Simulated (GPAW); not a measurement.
# STM contrast on 1T-SbSeI monolayer

What would a tunnelling microscope show on 1T-SbSeI monolayer?

Main program and level: GPAW 26.7.0; GPAW, PAW setups; layer in a repeated cell with vacuum, relaxation of atoms and in-plane cell, in the first sound run; inputs show where later runs differ.

**1. Starting point**

The cell holds 3 atoms: 1 I, 1 Sb and 1 Se. Cell: a = 4.201 Å, b = 4.201 Å, c = 19.000 Å, α = 90.0°, β = 90.0°, γ = 120.0°. Vacuum lies along c.

**2. Relaxing the atoms**

The atoms are relaxed first, since the surface dipole, and with it the work function, follows the positions of the outer layers.

run.py reads:

```python
import json
import numpy as np
from ase import Atoms
from ase.filters import FrechetCellFilter
from ase.optimize import BFGS
from gpaw import GPAW, PW

slab = Atoms(
    ['I', 'Sb', 'Se'],
    positions=[
        [2.10038, 1.21265, 8.00000],
        [0.00000, 0.00000, 9.72476],
        [-0.00000, 2.42530, 10.99952]],
    cell=[[4.20075, 0.0, 0.0], [-2.10038, 3.63796, 0.0], [0.0, 0.0, 18.9995]],
    pbc=[True, True, True])

slab.calc = GPAW(mode=PW(600), xc='PBE', kpts={'size': (9, 9, 1), 'gamma': True},
                 occupations={'name': 'fermi-dirac', 'width': 0.05}, nbands='160%',
                 convergence={'density': 1e-05}, maxiter=200,
                 symmetry={'tolerance': 1e-3}, txt='slab.txt')
result = {}
# The in-plane cell is free; stress needs a cell that repeats along all three vectors
path = []
opt = BFGS(FrechetCellFilter(slab, mask=[1, 1, 0, 0, 0, 1]), maxstep=0.2)
opt.attach(lambda: path.append((slab.get_potential_energy(), slab.positions.tolist(), slab.get_forces().tolist())))
result['relaxed'] = bool(opt.run(fmax=0.02, steps=45))
result['path'] = path
result['cell'] = slab.cell.tolist()
print('in-plane lattice', slab.cell.cellpar().round(4)[[0, 1, 5]])
energy = slab.get_potential_energy()
fermi = slab.calc.get_fermi_level()
v = slab.calc.get_electrostatic_potential().mean((0, 1)) - fermi
n = slab.calc.get_pseudo_density().mean((0, 1))
L = slab.cell[2, 2]
z = np.arange(len(v)) * L / len(v)
low, high = slab.positions[:, 2].min(), slab.positions[:, 2].max()
below, above = np.interp([low - 5.8, high + 5.8], z, v)
slopes = [np.interp(x, z, np.gradient(v, z)) for x in (low - 5.8, high + 5.8)]
eps = np.array([[slab.calc.get_eigenvalues(k, s) for k in range(len(slab.calc.get_ibz_k_points()))]
                for s in range(slab.calc.get_number_of_spins())]) - fermi
top, bottom = eps[eps < 0].max(), eps[eps > 0].min()
dipole = slab.get_dipole_moment()[2]
print(f'energy {energy:.4f} eV, Fermi level {fermi:.4f} eV, dipole {dipole:.5f} e A')
print(f'potential 5.8 A off the faces, from the Fermi level: lower {below:.4f} eV, upper {above:.4f} eV')
print(f'slope of the potential there: lower {slopes[0]:.5f}, upper {slopes[1]:.5f} eV/A')
print(f'nearest levels on the mesh: {top:.4f} and {bottom:.4f} eV')
print('magnetic moment', round(slab.get_magnetic_moment(), 3))
result.update(energy=energy, fermi=fermi, dipole=dipole, below=below, above=above, slopes=slopes, edges=[top, bottom],
              z=z.tolist(), v=v.tolist(), n=n.tolist(), positions=slab.positions.tolist(),
              forces=slab.get_forces(apply_constraint=False).tolist(), moments=slab.get_magnetic_moments().tolist())
json.dump(result, open('result.json', 'w'))
```

On the command line:

```sh
OMP_NUM_THREADS=1 OPENBLAS_NUM_THREADS=1 python run.py
```

The log of the run:

```text
Step          Energy          fmax
BFGS:    0       -9.857605        2.029640
BFGS:    1       -9.971394        1.686585
BFGS:    2      -10.221769        0.476751
BFGS:    3      -10.237736        0.306828
BFGS:    4      -10.246473        0.375593
BFGS:    5      -10.261651        0.427132
BFGS:    6      -10.283908        0.392952
BFGS:    7      -10.302792        0.238243
BFGS:    8      -10.311362        0.086288
BFGS:    9      -10.312530        0.030075
BFGS:   10      -10.312575        0.022373
BFGS:   11      -10.312593        0.013404
in-plane lattice [  4.1669   4.1669 120.    ]
energy -10.3126 eV, Fermi level -1.5822 eV, dipole -0.00432 e A
potential 5.8 A off the faces, from the Fermi level: lower 4.9880 eV, upper 4.9987 eV
slope of the potential there: lower -0.00281, upper -0.00278 eV/A
nearest levels on the mesh: -0.6821 and 0.5885 eV
magnetic moment 0.0
```

Wall time 6.1 min (1 thread of Intel Xeon Platinum 8375C at 2.90GHz (Ice Lake), shared host); peak memory 0.51 GiB.

Numbers from this step:

* dipole along the normal: -0.004320 e·Å
* levels nearest the Fermi level on the mesh: -0.6821, 0.5885 eV from the Fermi level

Table of electrostatic potential energy of an electron (without an applied field's), less the Fermi level, planar mean by z:

| z (Å) | electrostatic potential energy of an electron (without an applied field's), less the Fermi level, planar mean (eV) |
| --- | --- |
| 0 | 4.99 |
| 1 | 4.99 |
| 2 | 4.99 |
| 3 | 4.98 |
| 4 | 4.98 |
| 5 | 4.96 |
| 6 | 4.63 |
| 7 | -1.47 |
| 8 | -9.87 |
| 9 | -1.87 |
| 10 | -12.1 |
| 11 | -9.57 |
| 12 | 1.13 |
| 13 | 4.80 |
| 14 | 5.00 |
| 15 | 5.00 |
| 16 | 5.00 |
| 17 | 5.00 |
| 18 | 5.00 |

The pseudo valence density, planar mean oscillates, so the rows of the table below give means over windows of 0.5 Å about each position, cut where the curve ends. Its maxima inside the range that stand out by 2 % of the span (Å: e/Å³): 7.21: 0.257, 8.27: 0.274, 9.85: 1.05, 11.61: 0.251. Its minima: 7.74: 0.130, 8.80: 0.190, 11.26: 0.151.

Table of pseudo valence density, planar mean by z; means over each step:

z (Å), pseudo valence density, planar mean (e/Å³) and a bar:
```
      4.0       0.00 
      4.5       0.00 
      5.0       0.00 
      5.5       0.00 
      6.0       0.02 #
      6.5       0.08 ###
      7.0       0.21 ########
      7.5       0.18 #######
      8.0       0.22 ########
      8.5       0.23 #########
      9.0       0.24 #########
      9.5       0.68 #########################
     10.0       0.80 ##############################
     10.5       0.37 ##############
     11.0       0.26 ##########
     11.5       0.21 ########
     12.0       0.16 ######
     12.5       0.05 ##
     13.0       0.01 
     13.5       0.00 
     14.0       0.00 
     14.5       0.00 
     15.0       0.00
```

The relaxation lowered the energy of the cell by 0.455 eV (energies extrapolated to zero smearing; the optimiser's log prints free energies). The largest force left on a free atom is 0.013 eV/Å.

**3. Plane waves, PBE**

With the geometry fixed, the planar mean of the potential gives the vacuum level on each side.

This step: GPAW, PAW setups; slab in vacuum (GPAW 26.7.0).

The cell differs from the one that the last finished run ended in (c 19.000 → 19.575 Å).

run.py reads:

```python
import json
import numpy as np
from ase import Atoms
from ase.dft.stm import STM
from gpaw import GPAW, PW

slab = Atoms(
    ['I', 'Sb', 'Se'],
    positions=[
        [2.08345, 1.20288, 8.00000],
        [0.00000, -0.00000, 10.10730],
        [-0.00000, 2.40576, 11.57521]],
    cell=[[4.1669, -0.0, 0.0], [-2.08345, 3.60864, 0.0], [0.0, 0.0, 19.5752]],
    pbc=[True, True, False])

slab.calc = GPAW(mode=PW(400), xc='PBE', kpts={'size': (9, 9, 1), 'gamma': True},
                 occupations={'name': 'fermi-dirac', 'width': 0.05}, nbands='160%',
                 convergence={'density': 1e-05}, maxiter=200,
                 poissonsolver={'dipolelayer': 'xy'},
                 symmetry={'tolerance': 1e-3}, txt='slab.txt')
result = {}
energy = slab.get_potential_energy()
fermi = slab.calc.get_fermi_level()
v = slab.calc.get_electrostatic_potential().mean((0, 1)) - fermi
n = slab.calc.get_pseudo_density().mean((0, 1))
L = slab.cell[2, 2]
z = np.arange(len(v)) * L / len(v)
low, high = slab.positions[:, 2].min(), slab.positions[:, 2].max()
below, above = np.interp([low - 5.8, high + 5.8], z, v)
slopes = [np.interp(x, z, np.gradient(v, z)) for x in (low - 5.8, high + 5.8)]
eps = np.array([[slab.calc.get_eigenvalues(k, s) for k in range(len(slab.calc.get_ibz_k_points()))]
                for s in range(slab.calc.get_number_of_spins())]) - fermi
top, bottom = eps[eps < 0].max(), eps[eps > 0].min()
dipole = slab.get_dipole_moment()[2]
print(f'energy {energy:.4f} eV, Fermi level {fermi:.4f} eV, dipole {dipole:.5f} e A')
print(f'potential 5.8 A off the faces, from the Fermi level: lower {below:.4f} eV, upper {above:.4f} eV')
print(f'slope of the potential there: lower {slopes[0]:.5f}, upper {slopes[1]:.5f} eV/A')
print(f'nearest levels on the mesh: {top:.4f} and {bottom:.4f} eV')
print('magnetic moment', round(slab.get_magnetic_moment(), 3))
result.update(energy=energy, fermi=fermi, dipole=dipole, below=below, above=above, slopes=slopes, edges=[top, bottom],
              z=z.tolist(), v=v.tolist(), n=n.tolist(), positions=slab.positions.tolist(),
              forces=slab.get_forces(apply_constraint=False).tolist(), moments=slab.get_magnetic_moments().tolist())

# Images need the states of the whole zone, up to time reversal
slab.calc = slab.calc.fixed_density(symmetry={'point_group': False}, txt='states.txt', nbands='250%',
                                    convergence={'bands': 'CBM+1.3'})
stm = STM(slab)
result['stm'] = []
for bias in [-1.0, 1.0]:
    height = high + 3.5
    current = stm.get_averaged_current(bias, height)
    x, y, h = stm.scan(bias, current)
    i, f = divmod(height / L * stm.ldos.shape[2], 1)
    I = abs((1 - f) * stm.ldos[:, :, int(i)] + f * stm.ldos[:, :, int(i) + 1])
    print(f'bias {bias} V: mean current at 3.5 A {current:.4e}, corrugation {np.ptp(h):.4f} A')
    result['stm'].append(dict(bias=bias, current=current, h=(h - high).tolist(), I=I.tolist()))
json.dump(result, open('result.json', 'w'))
```

The log of the run:

```text
energy -10.1754 eV, Fermi level -1.6826 eV, dipole -0.00300 e A
potential 5.8 A off the faces, from the Fermi level: lower 4.9749 eV, upper 5.0136 eV
slope of the potential there: lower -0.00004, upper 0.00008 eV/A
nearest levels on the mesh: -0.6827 and 0.5891 eV
magnetic moment 0.0
bias -1.0 V: mean current at 3.5 A 6.8103e-06, corrugation 0.4758 A
bias 1.0 V: mean current at 3.5 A 1.9486e-06, corrugation 0.1249 A
```

Run time: 57 s. Hardware: 1 thread; peak memory 0.44 GiB.

This step gave:

```yaml
dipole_along_the_normal: -0.002998 e·Å
levels_nearest_the_fermi_level_on_the_mesh: -0.6827, 0.5891 eV from the Fermi level
upper_work_function: 5.014 eV
lower_work_function: 4.975 eV
corrugation_minus_1: 0.4758 Å
corrugation_1: 0.1249 Å
upper_ionisation_energy: 5.696 eV
```

Table of electrostatic potential energy of an electron (without an applied field's), less the Fermi level, planar mean by z:

```
z (Å)  electrostatic potential energy of an electron (without an applied field's), less the Fermi level, planar mean (eV)
    0                                                                                                                4.99
    1                                                                                                                4.97
    2                                                                                                                4.97
    3                                                                                                                4.97
    4                                                                                                                4.97
    5                                                                                                                4.97
    6                                                                                                                4.84
    7                                                                                                                2.32
    8                                                                                                               -14.0
    9                                                                                                              -0.459
   10                                                                                                               -13.1
   11                                                                                                               -5.35
   12                                                                                                               -4.08
   13                                                                                                                4.48
   14                                                                                                                4.98
   15                                                                                                                5.01
   16                                                                                                                5.01
   17                                                                                                                5.01
   18                                                                                                                5.01
   19                                                                                                                5.01
```

The pseudo valence density, planar mean by z:

```csv
z (Å),"pseudo valence density, planar mean (e/Å³)"
0.00,0
0.61,0
1.02,0
1.63,0
2.04,0
2.65,0
3.06,1.7e-6
3.67,5.9e-6
4.28,3.9e-5
4.69,1.3e-4
5.30,8.2e-4
5.71,0.00278
6.32,0.0174
6.73,0.0567
7.34,0.227
7.95,0.126
8.36,0.254
8.97,0.200
9.38,0.225
9.99,0.981
10.40,0.709
11.01,0.331
11.42,0.215
12.03,0.246
12.64,0.0706
13.05,0.0221
13.66,0.00360
14.07,0.00109
14.68,1.8e-4
15.09,5.5e-5
15.70,1.1e-5
16.31,1.2e-6
16.72,0
17.33,0
17.74,0
18.35,1.1e-6
18.76,1.1e-6
19.37,0
```

Tip height over the top atom over a1 and a2. Sample bias -1 V, constant current at the mean current 3.5 Å over the top atom.

Ten even steps from '0' (3.25 Å) to '9' (3.73 Å):
```
00124556777765542100
01345677888776543100
12456788888876542100
24567899999876542111
35678999999876532112
45789999999875432223
56789999998765432234
57889999988754322234
67889999887653211235
67889998876542111245
67788887765431111345
56777776554311011345
55666655432110011234
45555544321100011234
34444333211111111233
22322222211111112222
11111122222332222211
00001123334443332110
00001234455554432100
00012345566655432100
```
Columns: a1 from 0 to 0.95; rows upwards: a2 from 0 to 0.95.

Local density of states summed over the bias window over a1 and a2. Sample bias -1 V, constant height 3.5 Å over the top atom.

Ten even steps from '_' (0.40 × 1e-5 arbitrary) to '@' (1.29 × 1e-5 arbitrary):
```
______..::::--==++++++++==--::::..______
____..::--==++++******++++==--::..______
__..::--==++**########**++==--::..______
..::--==++**##%%%%%%##**++==--::..______
..::==++**%%@@@@@@@@%%**++==::....____..
::--++**##@@@@@@@@@@##**++--::....__....
--==++##%%@@@@@@@@%%##++==--::..____..::
--++**##%%@@@@@@%%##**++--::....__....::
==++**##%%@@@@%%##**++==::....____....::
==++**####%%####**++==::::..______..::::
==++++********++++==::::..________..::::
--==++++++++++==--::::..__________..::::
----========----::....____________....::
::::------::::::....______________....::
..::::::::........________________......
..............______________________....
________________................________
____________........::::::........______
__________....::::::::::::::::....______
________....::----======----::....______
```
Columns: a1 from 0 to 0.95; rows upwards: a2 from 0 to 0.95.

Tip height over the top atom over a1 and a2. Sample bias 1 V, constant current at the mean current 3.5 Å over the top atom.

Values in Å, 12 rows by 16 columns, each cell a mean:
```
3.53 3.52 3.52 3.51 3.50 3.49 3.48 3.49 3.49 3.48 3.49 3.50 3.51 3.52 3.52 3.54
3.51 3.51 3.52 3.50 3.48 3.47 3.47 3.47 3.47 3.48 3.50 3.51 3.51 3.51 3.52 3.52
3.50 3.50 3.50 3.48 3.46 3.46 3.45 3.46 3.46 3.48 3.49 3.50 3.50 3.52 3.53 3.52
3.50 3.49 3.47 3.46 3.45 3.44 3.45 3.46 3.46 3.48 3.49 3.50 3.51 3.52 3.52 3.51
3.49 3.48 3.48 3.46 3.45 3.45 3.46 3.47 3.48 3.49 3.50 3.50 3.51 3.51 3.51 3.50
3.50 3.49 3.47 3.46 3.46 3.46 3.47 3.49 3.50 3.50 3.50 3.50 3.50 3.50 3.50 3.50
3.49 3.48 3.48 3.48 3.48 3.48 3.48 3.49 3.50 3.51 3.51 3.51 3.51 3.51 3.51 3.50
3.50 3.50 3.50 3.50 3.50 3.50 3.50 3.50 3.50 3.51 3.51 3.50 3.51 3.51 3.50 3.50
3.50 3.51 3.52 3.51 3.50 3.51 3.51 3.50 3.50 3.51 3.51 3.51 3.50 3.50 3.51 3.51
3.51 3.52 3.52 3.51 3.52 3.52 3.51 3.50 3.50 3.51 3.51 3.50 3.50 3.51 3.52 3.52
3.53 3.53 3.52 3.53 3.52 3.51 3.51 3.50 3.50 3.50 3.50 3.50 3.51 3.52 3.53 3.53
3.56 3.54 3.52 3.51 3.50 3.50 3.50 3.50 3.50 3.50 3.50 3.50 3.50 3.51 3.52 3.54
```
Columns: a1 from 0 to 0.95; rows upwards: a2 from 0 to 0.95.

Local density of states summed over the bias window over a1 and a2. Sample bias 1 V, constant height 3.5 Å over the top atom.

Values in units of 1e-6 arbitrary, 12 rows by 16 columns, each cell a mean:
```
2.1 2.1 2.0 2.0 1.9 1.9 1.9 1.9 1.9 1.9 1.9 2.0 2.0 2.0 2.1 2.1
2.0 2.0 2.0 2.0 1.9 1.8 1.8 1.9 1.8 1.9 1.9 2.0 2.0 2.0 2.1 2.1
2.0 2.0 1.9 1.9 1.8 1.8 1.8 1.8 1.8 1.9 1.9 2.0 2.0 2.0 2.1 2.0
1.9 1.9 1.8 1.8 1.8 1.7 1.7 1.8 1.8 1.9 1.9 2.0 2.0 2.0 2.0 2.0
1.9 1.9 1.9 1.8 1.8 1.7 1.8 1.8 1.9 1.9 1.9 2.0 2.0 2.0 2.0 2.0
1.9 1.9 1.9 1.8 1.8 1.8 1.8 1.9 1.9 2.0 1.9 2.0 2.0 2.0 2.0 2.0
1.9 1.9 1.9 1.9 1.9 1.9 1.9 1.9 2.0 2.0 2.0 2.0 2.0 2.0 2.0 2.0
1.9 1.9 2.0 2.0 1.9 1.9 1.9 1.9 2.0 2.0 2.0 2.0 2.0 2.0 2.0 2.0
1.9 2.0 2.0 2.0 1.9 2.0 2.0 2.0 2.0 2.0 2.0 2.0 2.0 2.0 2.0 2.0
2.0 2.0 2.0 2.0 2.0 2.0 2.0 2.0 2.0 2.0 2.0 2.0 2.0 2.0 2.0 2.0
2.1 2.1 2.1 2.1 2.0 2.0 2.0 2.0 2.0 2.0 2.0 2.0 2.0 2.0 2.1 2.1
2.2 2.1 2.0 2.0 2.0 2.0 1.9 1.9 2.0 1.9 1.9 2.0 2.0 2.0 2.0 2.1
```
Columns: a1 from 0 to 0.95; rows upwards: a2 from 0 to 0.95.

The layer is gapped, so the Fermi level lies somewhere inside the gap, set by smearing and numerics, and these work functions are no property of the material; the band edges below the vacuum level are. The potential is flat to 8.5e-5 eV/Å where it is read, so the vacuum is wide enough.

**4. Results**

| Item | Value |
| --- | --- |
| work function, upper and lower face (Fermi level placed in the gap by the smearing) | 5.014 and 4.975 eV |
| ionisation energy from the upper face (highest filled level on the mesh) | 5.70 eV |
| electron affinity from the upper face (lowest empty Kohn-Sham level on the mesh) | 4.42 eV |
| dipole along the normal | -0.00300 e Å |
| corrugation at -1 V | 0.476 Å |
| corrugation at 1 V | 0.125 Å as printed, 0.091 Å or less without short-wave noise |

What this shows: At 1 V GPAW's map carries short-wave noise, which can't be real at this height: without waves under 1.5 Å it spans 0.091 Å against 0.12 Å printed. The reading below uses the filtered value, which may still be too high. The corrugation at constant current is largest at -1 V, where the tip height varies by 0.48 Å over the cell. Negative sample bias images filled states, positive bias empty ones. The levels nearest the Fermi level on the mesh lie 1.27 eV apart, so the slab is gapped there: the smearing puts the Fermi level inside the gap, and from either face the ionisation energy is the work function plus 0.68 eV. Both are Kohn-Sham levels on the mesh, and semilocal gaps are too small, so the affinity tends to come out too large and the ionisation energy too small. The images are of Tersoff-Hamann type: an s-wave tip, no tip-sample forces, heights closer than in a microscope. With elements this heavy, spin-orbit coupling can move band edges by tenths of an eV. Biases count from a Fermi level whose place in the gap is arbitrary, so only their reach past the band edges has a meaning. The small printed dipole stands for a step of 36 meV from the lower to the upper face, and the probes find 39 meV; values this small are near the numerical noise of both. The layer's cell and atoms come from the relaxation; spin-orbit coupling and temperature are left out.

[Logs are printed without paths, hosts, clocks, repeated set-up lines and the standing remarks that a program may print on its own settings, such as how far it seeks lower states.]

[Hosts, paths, dates, database ids (printed as entryN), source tags and the programs' standing remarks are cut or masked in the printed files.]
